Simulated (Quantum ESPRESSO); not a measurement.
# Carriers in GaAs (2H polytype, cell built by hand), part 2 of 7

Aim: where do the bands of GaAs (2H polytype, cell built by hand) have their extrema, how heavy are electrons and holes, and what Seebeck coefficient follows?

Quantum ESPRESSO 7.5; DFT PBEsol, scalar-relativistic, plane waves, GBRV ultrasoft pseudopotentials.

So far, gap on the ground-state mesh (eV): step 2 (a first look on a coarse mesh) 0.483.

**3. Relaxation**

Gaps and masses hang on the geometry, which is therefore relaxed at this level first.

relax.in reads:

```
 &control
    calculation='vc-relax',
    prefix='x',
    outdir='./tmp',
    pseudo_dir='./pseudo',
    tprnfor=.true.,
    tstress=.true.,
    forc_conv_thr=2.0d-05,
    etot_conv_thr=1.0d-07,
    nstep=40,
 /
 &system
    ibrav=0,
    nat=4,
    ntyp=2,
    ecutwfc=45.0,
    ecutrho=270.0,
    occupations='fixed',
    nbnd=26,
 /
 &electrons
    conv_thr=1.0d-11,
    mixing_beta=0.7,
    electron_maxstep=100,
 /
 &ions
 /
 &cell
    press_conv_thr=0.1,
 /
ATOMIC_SPECIES
 Ga     69.7230  Ga.upf
 As     74.9216  As.upf
CELL_PARAMETERS angstrom
     3.998000000    0.000000000    0.000000000
    -1.999000000    3.462370000    0.000000000
     0.000000000    0.000000000    6.528707000
ATOMIC_POSITIONS crystal
 Ga     0.333333000   0.666667000   0.000000000
 Ga     0.666667000   0.333333000   0.500000000
 As     0.333333000   0.666667000   0.375000000
 As     0.666667000   0.333333000   0.875000000
K_POINTS automatic
 9 9 6 0 0 0
```

The run is started by

```console
$ OMP_NUM_THREADS=1 mpirun -n 4 pw.x -nk 4 -in relax.in > relax.out
```

Log:

```text
[banner, memory and clock lines left out]
Program PWSCF v.7.5

     Message from routine setup:
     using ibrav=0 with symmetry is DISCOURAGED, use correct ibrav instead

     G-vector sticks info

     bravais-lattice index     =            0
     lattice parameter (alat)  =       7.5551  a.u.
     unit-cell volume          =     609.8739 (a.u.)^3
     number of atoms/cell      =            4
     number of atomic types    =            2
     number of electrons       =        48.00
     number of Kohn-Sham states=           26
     kinetic-energy cutoff     =      45.0000  Ry
     charge density cutoff     =     270.0000  Ry
     scf convergence threshold =      1.0E-11
     mixing beta               =       0.7000
     number of iterations used =            8  plain     mixing
     energy convergence thresh.=      1.0E-07
     force convergence thresh. =      2.0E-05
     press convergence thresh. =      1.0E-01
     Exchange-correlation= SLA  PW   PSX  PSC
                           (   1   4  10   8   0   0   0)
     nstep                     =           40

     celldm(1)=   7.555125  celldm(2)=   0.000000  celldm(3)=   0.000000
     celldm(4)=   0.000000  celldm(5)=   0.000000  celldm(6)=   0.000000

     crystal axes: (cart. coord. in units of alat)
               a(1) = (   1.000000   0.000000   0.000000 )
               a(2) = (  -0.500000   0.866026   0.000000 )
               a(3) = (   0.000000   0.000000   1.632993 )

     reciprocal axes: (cart. coord. in units 2 pi/alat)
               b(1) = (  1.000000  0.577350 -0.000000 )
               b(2) = (  0.000000  1.154700  0.000000 )
               b(3) = (  0.000000 -0.000000  0.612372 )

     PseudoPot. # 1 for Ga read from file:
     ./pseudo/Ga.upf
     Pseudo is Ultrasoft + core correction, Zval = 19.0
     Using radial grid of  871 points,  6 beta functions with:
                l(1) =   0
                l(2) =   0
                l(3) =   1
                l(4) =   1
                l(5) =   2
                l(6) =   2
     Q(r) pseudized with  8 coefficients,  rinner =    1.250   1.250   1.250
                                                       1.250   1.250

     PseudoPot. # 2 for As read from file:
     ./pseudo/As.upf
     Pseudo is Ultrasoft + core correction, Zval =  5.0
     Using radial grid of  875 points,  6 beta functions with:
                l(1) =   0
                l(2) =   0
                l(3) =   1
                l(4) =   1
                l(5) =   2
                l(6) =   2
     Q(r) pseudized with  8 coefficients,  rinner =    1.300   1.300   1.300
                                                       1.300   1.300

     atomic species   valence    mass     pseudopotential
     Ga               19.00    69.72300     Ga( 1.00)
     As                5.00    74.92160     As( 1.00)

     12 Sym. Ops. (no inversion) found ( 6 have fractional translation)

   Cartesian axes

     site n.     atom                  positions (alat units)
         1        Ga     tau(   1) = (  -0.0000005   0.5773506   0.0000000  )
         2        Ga     tau(   2) = (   0.5000005   0.2886749   0.8164966  )
         3        As     tau(   3) = (  -0.0000005   0.5773506   0.6123725  )
         4        As     tau(   4) = (   0.5000005   0.2886749   1.4288691  )

     number of k points=    48
                       cart. coord. in units 2pi/alat
        k(    1) = (   0.0000000   0.0000000   0.0000000), wk =   0.0041152
        k(    2) = (   0.0000000   0.0000000   0.1020621), wk =   0.0082305
        k(    3) = (   0.0000000   0.0000000   0.2041241), wk =   0.0082305
        k(    4) = (   0.0000000   0.0000000  -0.3061862), wk =   0.0041152
        k(    5) = (   0.0000000   0.1283000   0.0000000), wk =   0.0246914
        k(    6) = (   0.0000000   0.1283000   0.1020621), wk =   0.0493827
        k(    7) = (   0.0000000   0.1283000   0.2041241), wk =   0.0493827
        k(    8) = (   0.0000000   0.1283000  -0.3061862), wk =   0.0246914
        k(    9) = (   0.0000000   0.2566001   0.0000000), wk =   0.0246914
        k(   10) = (   0.0000000   0.2566001   0.1020621), wk =   0.0493827
        k(   11) = (   0.0000000   0.2566001   0.2041241), wk =   0.0493827
        k(   12) = (   0.0000000   0.2566001  -0.3061862), wk =   0.0246914
        k(   13) = (   0.0000000   0.3849001   0.0000000), wk =   0.0246914
        k(   14) = (   0.0000000   0.3849001   0.1020621), wk =   0.0493827
        k(   15) = (   0.0000000   0.3849001   0.2041241), wk =   0.0493827
        k(   16) = (   0.0000000   0.3849001  -0.3061862), wk =   0.0246914
[...]
Dense  grid:    45689 G-vectors     FFT dimensions: (  40,  40,  72)

     Smooth grid:    24827 G-vectors     FFT dimensions: (  36,  36,  54)

     Initial potential from superposition of free atoms

     starting charge      45.9995, renormalised to      48.0000
     Starting wfcs are   32 randomized atomic wfcs

     per-process dynamical memory:    69.4 Mb

     Self-consistent Calculation

     iteration #  1     ecut=    45.00 Ry     beta= 0.70
     Davidson diagonalization with overlap
     ethr =  1.00E-02,  avg # of iterations =  3.1

     total energy              =    -901.64850593 Ry
     estimated scf accuracy    <      12.93419844 Ry

     iteration #  2     ecut=    45.00 Ry     beta= 0.70
     Davidson diagonalization with overlap
     ethr =  1.00E-02,  avg # of iterations =  3.0

     total energy              =    -908.64677757 Ry
     estimated scf accuracy    <      12.45968519 Ry

     iteration #  3     ecut=    45.00 Ry     beta= 0.70
     Davidson diagonalization with overlap
     ethr =  1.00E-02,  avg # of iterations =  2.2

     total energy              =    -910.01203267 Ry
     estimated scf accuracy    <       0.79167001 Ry

     iteration #  4     ecut=    45.00 Ry     beta= 0.70
     Davidson diagonalization with overlap
     ethr =  1.65E-03,  avg # of iterations =  2.4

     total energy              =    -910.00502383 Ry
     estimated scf accuracy    <       0.15634877 Ry

     iteration #  5     ecut=    45.00 Ry     beta= 0.70
     Davidson diagonalization with overlap
     ethr =  3.26E-04,  avg # of iterations =  2.7

     total energy              =    -910.03803433 Ry
     estimated scf accuracy    <       0.00203646 Ry

     iteration #  6     ecut=    45.00 Ry     beta= 0.70
     Davidson diagonalization with overlap
     ethr =  4.24E-06,  avg # of iterations =  6.1

     total energy              =    -910.03930241 Ry
     estimated scf accuracy    <       0.00028121 Ry

     iteration #  7     ecut=    45.00 Ry     beta= 0.70
[...]
l(6) =   2
     Q(r) pseudized with  8 coefficients,  rinner =    1.250   1.250   1.250
[...]
PseudoPot. # 2 for As read from file:
     ./pseudo/As.upf
     Pseudo is Ultrasoft + core correction, Zval =  5.0
     Using radial grid of  875 points,  6 beta functions with:
                l(1) =   0
                l(2) =   0
                l(3) =   1
                l(4) =   1
                l(5) =   2
                l(6) =   2
     Q(r) pseudized with  8 coefficients,  rinner =    1.300   1.300   1.300
[...]
atomic species   valence    mass     pseudopotential
     Ga               19.00    69.72300     Ga( 1.00)
     As                5.00    74.92160     As( 1.00)

     12 Sym. Ops. (no inversion) found ( 6 have fractional translation)

   Cartesian axes

     site n.     atom                  positions (alat units)
         1        Ga     tau(   1) = (  -0.0000005   0.5756489   0.0008525  )
         2        Ga     tau(   2) = (   0.4985268   0.2878240   0.8225937  )
         3        As     tau(   3) = (  -0.0000005   0.5756489   0.6154535  )
         4        As     tau(   4) = (   0.4985268   0.2878240   1.4371948  )

     number of k points=    48
                       cart. coord. in units 2pi/alat
[...]
k(   41) = (   0.2228791   0.5147173   0.0000000), wk =   0.0493827
        k(   42) = (   0.2228791   0.5147173   0.1014107), wk =   0.0987654
        k(   43) = (   0.2228791   0.5147173   0.2028213), wk =   0.0987654
        k(   44) = (   0.2228791   0.5147173  -0.3042320), wk =   0.0493827
        k(   45) = (   0.3343187   0.5790569   0.0000000), wk =   0.0082305
        k(   46) = (   0.3343187   0.5790569   0.1014107), wk =   0.0164609
        k(   47) = (   0.3343187   0.5790569   0.2028213), wk =   0.0164609
        k(   48) = (   0.3343187   0.5790569  -0.3042320), wk =   0.0082305

     Dense  grid:    45665 G-vectors     FFT dimensions: (  40,  40,  72)

     Smooth grid:    24803 G-vectors     FFT dimensions: (  36,  36,  54)

     Initial potential from superposition of free atoms

     starting charge      45.9995, renormalised to      48.0000
     Starting wfcs are   32 randomized atomic wfcs

     per-process dynamical memory:    77.2 Mb

     Self-consistent Calculation

[...]
total energy              =    -910.03949008 Ry
[...]
iteration # 11     ecut=    45.00 Ry     beta= 0.70
     Davidson diagonalization with overlap
     ethr =  1.75E-10,  avg # of iterations =  4.0

     total energy              =    -910.03948973 Ry
     estimated scf accuracy    <       0.00000083 Ry

     iteration # 12     ecut=    45.00 Ry     beta= 0.70
     Davidson diagonalization with overlap
     ethr =  1.75E-10,  avg # of iterations =  3.0

     total energy              =    -910.03948987 Ry
     estimated scf accuracy    <       0.00000003 Ry

     iteration # 13     ecut=    45.00 Ry     beta= 0.70
     Davidson diagonalization with overlap
     ethr =  5.86E-11,  avg # of iterations =  2.3

     total energy              =    -910.03948987 Ry
     estimated scf accuracy    <          4.3E-09 Ry

     iteration # 14     ecut=    45.00 Ry     beta= 0.70
     Davidson diagonalization with overlap
     ethr =  8.92E-12,  avg # of iterations =  3.5

     total energy              =    -910.03948987 Ry
     estimated scf accuracy    <          3.0E-10 Ry

     iteration # 15     ecut=    45.00 Ry     beta= 0.70
     Davidson diagonalization with overlap
     ethr =  6.29E-13,  avg # of iterations =  5.1

     total energy              =    -910.03948987 Ry
     estimated scf accuracy    <          2.3E-10 Ry

     iteration # 16     ecut=    45.00 Ry     beta= 0.70
     Davidson diagonalization with overlap
     ethr =  4.86E-13,  avg # of iterations =  2.0

     total energy              =    -910.03948987 Ry
     estimated scf accuracy    <          7.8E-12 Ry

     iteration # 17     ecut=    45.00 Ry     beta= 0.70
     Davidson diagonalization with overlap
     ethr =  1.00E-13,  avg # of iterations =  2.1

     total energy              =    -910.03948987 Ry
     estimated scf accuracy    <          5.5E-13 Ry

     iteration # 18     ecut=    45.00 Ry     beta= 0.70
     Davidson diagonalization with overlap
     ethr =  1.00E-13,  avg # of iterations =  1.0

     End of self-consistent calculation

[...]
k =-0.0000-0.0000-0.3042 (  3050 PWs)   bands (ev):

[...]
k = 0.0000 0.5147-0.3042 (  3124 PWs)   bands (ev):

[...]
k = 0.1114 0.1930-0.3042 (  3096 PWs)   bands (ev):

[...]
k = 0.1114 0.3217-0.3042 (  3114 PWs)   bands (ev):

[...]
k = 0.1114 0.4504-0.3042 (  3120 PWs)   bands (ev):

[...]
k = 0.1114 0.5791-0.3042 (  3132 PWs)   bands (ev):

[...]
k = 0.2229 0.3860 0.1014 (  3114 PWs)   bands (ev):

[...]
k = 0.2229 0.3860 0.2028 (  3121 PWs)   bands (ev):

[...]
k = 0.2229 0.3860-0.3042 (  3126 PWs)   bands (ev):

[...]
k = 0.2229 0.5147 0.0000 (  3110 PWs)   bands (ev):

[...]
9.6614  11.0613

          k = 0.2229 0.5147 0.1014 (  3120 PWs)   bands (ev):

[...]
9.9034  10.5156

          k = 0.2229 0.5147 0.2028 (  3117 PWs)   bands (ev):

[...]
9.3109  10.1832

          k = 0.2229 0.5147-0.3042 (  3114 PWs)   bands (ev):

[...]
9.2530   9.2531

          k = 0.3343 0.5791 0.0000 (  3108 PWs)   bands (ev):

[...]
9.3333  11.9697

          k = 0.3343 0.5791 0.1014 (  3093 PWs)   bands (ev):

[...]
-7.5786  -7.5592  -7.5592  -7.5556  -7.5228  -7.5208  -7.5207  -7.5110
    -3.2790  -3.2789   0.7759   0.7760   2.7101   4.1916   4.4250   4.4251
     9.6857  11.1243

          k = 0.3343 0.5791 0.2028 (  3123 PWs)   bands (ev):

   -86.9859 -86.9858 -86.9850 -86.9849 -86.9848 -86.9847  -7.6926  -7.6926
    -7.5725  -7.5617  -7.5617  -7.5590  -7.5217  -7.5191  -7.5191  -7.5152
    -3.2539  -3.2538   0.5514   0.5515   2.9504   3.7768   5.0819   5.0820
     9.8440   9.8441

          k = 0.3343 0.5791-0.3042 (  3120 PWs)   bands (ev):

   -86.9859 -86.9859 -86.9848 -86.9848 -86.9848 -86.9848  -7.6919  -7.6919
    -7.5651  -7.5650  -7.5629  -7.5628  -7.5192  -7.5192  -7.5183  -7.5183
    -3.2410  -3.2410   0.4517   0.4517   3.3243   3.3243   5.4761   5.4761
     9.2330   9.2331

     highest occupied, lowest unoccupied level (ev):     7.2472    7.6967

!    total energy              =    -910.03948987 Ry
     estimated scf accuracy    <          8.8E-14 Ry

     The total energy is the sum of the following terms:
     one-electron contribution =    -814.86134563 Ry
     hartree contribution      =     422.90760150 Ry
     xc contribution           =    -158.61855063 Ry
     ewald contribution        =    -359.46719511 Ry

     convergence has been achieved in  18 iterations

     Forces acting on atoms (cartesian axes, Ry/au):

     atom    1 type  1   force =     0.00000000    0.00000000   -0.00000726
     atom    2 type  1   force =    -0.00000000   -0.00000000   -0.00000726
     atom    3 type  2   force =    -0.00000000   -0.00000000    0.00000726
     atom    4 type  2   force =     0.00000000   -0.00000000    0.00000726

     Total force =     0.000015     Total SCF correction =     0.000000

     Computing stress (Cartesian axis) and pressure

          total   stress  (Ry/bohr**3)                   (kbar)     P=       -0.02
  -0.00000059  -0.00000000  -0.00000000           -0.09       -0.00       -0.00
  -0.00000000  -0.00000059  -0.00000000           -0.00       -0.09       -0.00
  -0.00000000  -0.00000000   0.00000085           -0.00       -0.00        0.12

     XML data file, charge density, pseudopotentials, collected wavefunctions
```

Elapsed: 3.2 min, on 4 MPI ranks of Intel Xeon at 2.70GHz, shared host; peak memory 0.13 GiB; 13 min of CPU time.

The steps of the relaxation:

| step | energy less that of the first step (eV) | largest force (eV/Å) | volume (Å³) |
| --- | --- | --- | --- |
| 1 | 0.0000 | 0.0163 | 90.37 |
| 2 | -0.0009 | 0.0082 | 90.40 |
| 3 | -0.0016 | 0.0302 | 90.43 |
| 4 | -0.0019 | 0.0337 | 90.44 |
| 5 | -0.0020 | 0.0222 | 90.44 |
| 6 | -0.0021 | 0.0039 | 90.43 |
| 7 | -0.0021 | 0.0001 | 90.42 |
| 8 | -0.0021 | 0.0001 | 90.42 |
| 9 | -0.0023 | 0.0002 | 90.42 |

| conventional cell, symmetrised | before | after | change |
| --- | --- | --- | --- |
| a (Å) | 3.998 | 3.986 | -0.3 % |
| b (Å) | 3.998 | 3.986 | -0.3 % |
| c (Å) | 6.529 | 6.571 | +0.6 % |
| volume (Å³/atom) | 22.59 | 22.60 | +0.0 % |

Numbers from this step:

```yaml
free_energy: -12381.7180 eV
energy_per_atom: -3095.4295 eV
volume_per_atom: 22.60 Å³
pressure: -0.002000 GPa
gap_on_the_ground_state_mesh: 0.4495 eV
```

The relaxation ends with a largest force of 1.9e-4 eV/Å.

[end of part 2 of 7]

[Launcher and loader lines and one remark on files are left out of these logs.]

[Logs are printed without paths, hosts, clocks, repeated set-up lines and the standing remarks that a program may print on its own settings, such as how far it seeks lower states.]

[Hosts, paths, dates, database ids (printed as entryN), source tags and the programs' standing remarks are cut or masked in the printed files.]
